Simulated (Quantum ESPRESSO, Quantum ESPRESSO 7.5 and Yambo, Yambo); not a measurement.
**SnSe2 (1T monolayer): Bethe-Salpeter spectra with Yambo**

Aim: follow the lowest exciton of SnSe2 (1T monolayer) as the mesh is refined.

Main program and level: Quantum ESPRESSO 7.5 and Yambo 5.3.0; PBE and many-body steps on it, plane waves.

### Step 1. Set-up

The cell holds 3 atoms: 1 Sn and 2 Se. Its edges and angles: a = 3.873 Å, b = 3.873 Å, c = 15.000 Å, α = 90.0°, β = 90.0°, γ = 120.0°. It derives from  ([{'formula': 'SnSe2', 'spacegroup': 164, 'source': 'prototype of the bulk crystal'}]). Vacuum lies along c.

The structure was relaxed with PBE. The runs that relaxed it are not among those shown.

### Step 2. Empty states on the mesh, 6×6×1 mesh, 168 bands

This step: Quantum ESPRESSO 7.5; DFT, PBE, plane waves, norm-conserving pseudopotentials.

The sums over transitions need many empty states on a uniform mesh; this step solves for them.

pw.in reads:

```
&control
  calculation = 'nscf'
  prefix = 'x'
  outdir = 'o'
  pseudo_dir = 'pseudo'
/
&system
  ibrav = 0
  nat = 3
  ntyp = 2
  ecutwfc = 104.0
  nbnd = 168
  force_symmorphic = .true.
/
&electrons
  conv_thr = 1e-9
  electron_maxstep = 80
  diago_full_acc = .true.
  diago_thr_init = 5e-6
/
ATOMIC_SPECIES
  Sn 118.71 Sn.upf
  Se 78.971 Se.upf
CELL_PARAMETERS angstrom
  3.8732933921 -0.0000000000 0.0000000000
  -1.9366466960 3.3543704739 0.0000000000
  0.0000000000 0.0000000000 15.0000000000
ATOMIC_POSITIONS crystal
  Sn 0.0000000000 0.0000000000 0.5000000000
  Se 0.3333333333 0.6666666667 0.6063662008
  Se 0.6666666667 0.3333333333 0.3936337992
K_POINTS automatic
  6 6 1 0 0 0
```

Run with:

```
OMP_NUM_THREADS=1 mpirun -n 16 pw.x -nk 4 -in pw.in > pw.out
```

Log:

```text
Program PWSCF v.7.5 starts

     This program is part of the open-source Quantum ESPRESSO suite
     for quantum simulation of materials; please cite
         "P. Giannozzi et al., J. Phys.:Condens. Matter 21 395502 (2009);
         "P. Giannozzi et al., J. Phys.:Condens. Matter 29 465901 (2017);
         "P. Giannozzi et al., J. Chem. Phys. 152 154105 (2020);
     in publications or presentations arising from this work. More details at

     Atomic positions and unit cell read from directory:
     o/x.save/

     Message from routine setup:
[...]
-206.8599-206.8599-146.3526-146.3526-146.3526-146.3526-146.3115-146.3115
[...]
[... 9 further rows ...]
    42.0863  42.4496  42.7359  42.8183  42.9630  43.1169  43.1985  43.6724
    43.9566  44.1004  44.1649  44.4384  44.6152  44.6511  44.8063  45.1955

          k = 0.0000-0.5774 0.0000 ( 23560 PWs)   bands (ev):

     [... further k-points ...]

     highest occupied, lowest unoccupied level (ev):     0.1302    0.9237

     XML data file, pseudopotentials, collected wavefunctions

=------------------------------------------------------------------------------=
   JOB DONE.
=------------------------------------------------------------------------------=
```

Elapsed: 18 s, on 16 MPI ranks of Intel Xeon 6975P-C (Granite Rapids), shared host; peak memory 2.5 GiB; 4.6 min of CPU time.

This step gave:

```
gap                                                           : 0.7935 eV
k of the valence top                                          : 0, 0.1667, 0
k of the conduction bottom                                    : 0, -0.5, 0
least direct gap                                              : 1.098 eV
k points computed                                             : 7
lowest point of the top converged band, above the valence top : 44.48 eV
```

On this mesh the gap is 0.793 eV.

The density comes from a self-consistent run that is not shown.

### Step 3. Conversion and set-up

This step: Yambo 5.3.0; conversion and set-up on PBE, plane waves, norm-conserving pseudopotentials.

The states are converted to the many-body program's format and the q mesh is built.

Run with:

```
(cd o/x.save; p2y > p2y.log; mv SAVE ../..); yambo > setup.log
```

Log:

```text
 Yambo, version 5.3.0

 [02] CORE Variables Setup
 =========================

  [02.01] Unit cells
  ==================

  Cell kind             :  HCP
  Atoms in the cell     :  Sn  Se
  number of Sn atoms    :  1
  number of Se atoms    :  2

  List of atomic masses
  Mass of Sn    :  118.7100
  Mass of Se    :  78.97100

  List of atomic coordinates    : [cc]
  Sn1       :   0.00000   0.00000  14.17295  order 1
  Se1       : -0.30298E-09   4.2259       17.188      order 2
  Se2       :   3.65973   2.11295  11.15790  order 3

[...]
BZ  Q-points                                      :   36

 K/Q-points units:
 rlu = crystal or reduced units; cc = cartesian coordinates; iku = interal k-units

 Q [1]          [rlu]:  0.000000  0.000000  0.000000
 Q [2]          [rlu]:  0.24199E-17  0.16667       0.0000
 Q [3]          [rlu]:  0.48398E-17  0.33333       0.0000
 Q [4]          [rlu]: -0.72597E-17 -0.50000       0.0000
 Q [5]          [rlu]:  0.166667  0.166667  0.000000
 Q [6]          [rlu]:  0.166667  0.333333  0.000000
 Q [7]          [rlu]:  0.333333  0.333333  0.000000

  [03.01] X indexes
  =================

   [03.01.01] Sigma indexes
   ========================

 [06] Game Over & Game summary
```

### Step 4. Screening and self-energy, 6×6×1 mesh, 168 bands, screening to 129.3 eV

Now the one-shot GW correction: screening in the RPA, then the self-energy of the levels asked for.

This step: G0W0 on PBE, plane waves, norm-conserving pseudopotentials.

gw1.in reads:

```
HF_and_locXC
gw0
dyson
ppa
em1d
rim_cut
rim_w
RandQpts= 3000000
RandGvec= 100 RL
CUTGeo= "slab z"
RandGvecW= 9 RL
EXXRLvcs= 104 Ry
VXCRLvcs= 416 Ry
Chimod= "HARTREE"
% BndsRnXp
 1 | 168 |
%
NGsBlkXp= 9.5 Ry
% LongDrXp
 1 | 1 | 0 |
%
% GbndRnge
 1 | 168 |
%
DysSolver= "n"
ExtendOut
PPAPntXp= 27.21138 eV
% QPkrange
 2 | 2 | 34 | 37 |
 4 | 4 | 34 | 37 |
 1 | 1 | 34 | 37 |
%
```

Run with:

```
OMP_NUM_THREADS=2 mpirun -n 8 yambo -F gw1.in -J gw1 -C gw1 > gw1.log
```

Log:

```text
 Yambo, version 5.3.0

 [02] CORE Variables Setup
 =========================

  [... cell, symmetries and grids as in the set-up ...]

  [02.05] Energies & Occupations
  ==============================

  [X] === General ===
  [X] Electronic Temperature                        :  0.000000  0.000000 [eV K]
  [X] Bosonic    Temperature                        :  0.000000  0.000000 [eV K]
  [X] Finite Temperature mode                       : no
  [X] El. density                                   :  0.35918E+24 [cm-3]
[...]
QP @ state[ 1 ] b range                          :   34   37
  QP @ state[ 2 ] K range                          :   4   4
  QP @ state[ 2 ] b range                          :   34   37
  GF energies kind                                 : Perdew, Burke & Ernzerhof(X)+Perdew, Burke & Ernzerhof(C)
  GF WF`s kind                                     : Perdew, Burke & Ernzerhof(X)+Perdew, Burke & Ernzerhof(C)
  Xs energies kind                                 : Perdew, Burke & Ernzerhof(X)+Perdew, Burke & Ernzerhof(C)
  Xs WF`s kind                                     : Perdew, Burke & Ernzerhof(X)+Perdew, Burke & Ernzerhof(C)

 [14] Game Over & Game summary
```

Numbers from this step:

```yaml
g0w0_gap_on_the_points_computed: 1.864 eV
starting_gap_on_the_mesh: 0.7935 eV
k_of_the_valence_top: 0, 0.1667, 0
k_of_the_conduction_bottom: 0, -0.5, 0
least_direct_g0w0_gap_on_the_computed_points: 2.227 eV
```

The gap on the mesh goes from 0.79 eV to 1.86 eV, a correction of +1.07 eV.

The gap opens by 1.071 eV; the next steps shift the empty bands rigidly by 1.129 eV, the correction at the start's least direct gap. The exciton steps add spin-orbit coupling, which this shift does not hold.

### Step 5. Empty states on the mesh, 6×6×1 mesh, 116 bands

This step: Quantum ESPRESSO 7.5; DFT, PBE with spin-orbit coupling, plane waves, norm-conserving pseudopotentials.

Changes to pw.in since step 2:

```diff
@@ -11,4 +11,6 @@
   ecutwfc = 104.0
-  nbnd = 168
+  nbnd = 116
   force_symmorphic = .true.
+  noncolin = .true.
+  lspinorb = .true.
 /
```

Run with:

```
OMP_NUM_THREADS=1 mpirun -n 16 pw.x -nk 4 -in pw.in > pw.out
```

Log:

```text
[banner, memory and clock lines left out]
Program PWSCF v.7.5 starts

     Atomic positions and unit cell read from directory:
     o/x.save/

     Message from routine setup:
     using ibrav=0 with symmetry is DISCOURAGED, use correct ibrav instead

     bravais-lattice index     =            0
     lattice parameter (alat)  =       7.3195  a.u.
     unit-cell volume          =    1315.1621 (a.u.)^3
     number of atoms/cell      =            3
     number of atomic types    =            2
     number of electrons       =        70.00
[...]
-206.7703-206.7703-206.7703-206.7703-150.2447-150.2447-150.2447-150.2447
  -144.3869-144.3869-144.3869-144.3869-144.3591-144.3591-144.3591-144.3591
  -128.8892-128.8892 -89.9419 -89.9419 -82.3806 -82.3806 -82.3741 -82.3741
[...]
4.2724   4.2724   5.5308   5.5308   5.8294   5.8294   6.4732   6.4732
     [... 3 further rows ...]
    13.1904  13.1904  13.2310  13.2310  13.5663  13.5663  15.4702  15.4702
    15.5644  15.5644  15.7494  15.7494

          k = 0.0000-0.5774 0.0000 ( 23560 PWs)   bands (ev):

     [... further k-points ...]

     highest occupied, lowest unoccupied level (ev):     0.1905    0.9448

     XML data file, pseudopotentials, collected wavefunctions
```

Elapsed: 23 s, on 16 MPI ranks; peak memory 3 GiB; 4.9 min of CPU time.

This step gave:

| Quantity | Value |
| --- | --- |
| gap | 0.7542 eV |
| k of the valence top | 0, 0, 0 |
| k of the conduction bottom | 0, -0.5, 0 |
| least direct gap | 1.080 eV |
| k points computed | 7 |
| lowest point of the top converged band, above the valence top | 14.78 eV |

On this mesh the gap is 0.754 eV.

The density comes from a self-consistent run that is not shown, made with spin-orbit coupling and fully relativistic files.

### Step 6. Conversion and set-up

This step: Yambo 5.3.0; conversion and set-up on PBE with spin-orbit coupling, plane waves, norm-conserving pseudopotentials.

Run with:

```
(cd o/x.save; p2y > p2y.log; mv SAVE ../..); yambo > setup.log
```

Log:

```text
 Yambo, version 5.3.0

 [02] CORE Variables Setup
 =========================

  [02.01] Unit cells
  ==================

  Cell kind             :  HCP
  Atoms in the cell     :  Sn  Se
  number of Sn atoms    :  1
  number of Se atoms    :  2

  List of atomic masses
  Mass of Sn    :  118.7100
  Mass of Se    :  78.97100

  List of atomic coordinates    : [cc]
  Sn1       :   0.00000   0.00000  14.17295  order 1
  Se1       : -0.30298E-09   4.2259       17.188      order 2
  Se2       :   3.65973   2.11295  11.15790  order 3

[...]
BZ  Q-points                                      :   36

 K/Q-points units:
 rlu = crystal or reduced units; cc = cartesian coordinates; iku = interal k-units

 Q [1]          [rlu]:  0.000000  0.000000  0.000000
 Q [2]          [rlu]:  0.24199E-17  0.16667       0.0000
 Q [3]          [rlu]:  0.48398E-17  0.33333       0.0000
 Q [4]          [rlu]: -0.72597E-17 -0.50000       0.0000
 Q [5]          [rlu]:  0.166667  0.166667  0.000000
 Q [6]          [rlu]:  0.166667  0.333333  0.000000
 Q [7]          [rlu]:  0.333333  0.333333  0.000000

  [03.01] X indexes
  =================

   [03.01.01] Sigma indexes
   ========================

 [06] Game Over & Game summary
```

[end of part 1 of 4]

[Paths, hosts, dates, memory and timing lines, banners, echoed tables and standing remarks are left out of the program output.]

[Logs are printed without paths, hosts, clocks, repeated set-up lines and the standing remarks that a program may print on its own settings, such as how far it seeks lower states.]

[Runs of the session that timed out or met a known fault of the program may be left out.]

[Hosts, paths, dates, database ids (printed as entryN), source tags and the programs' standing remarks are cut or masked in the printed files.]
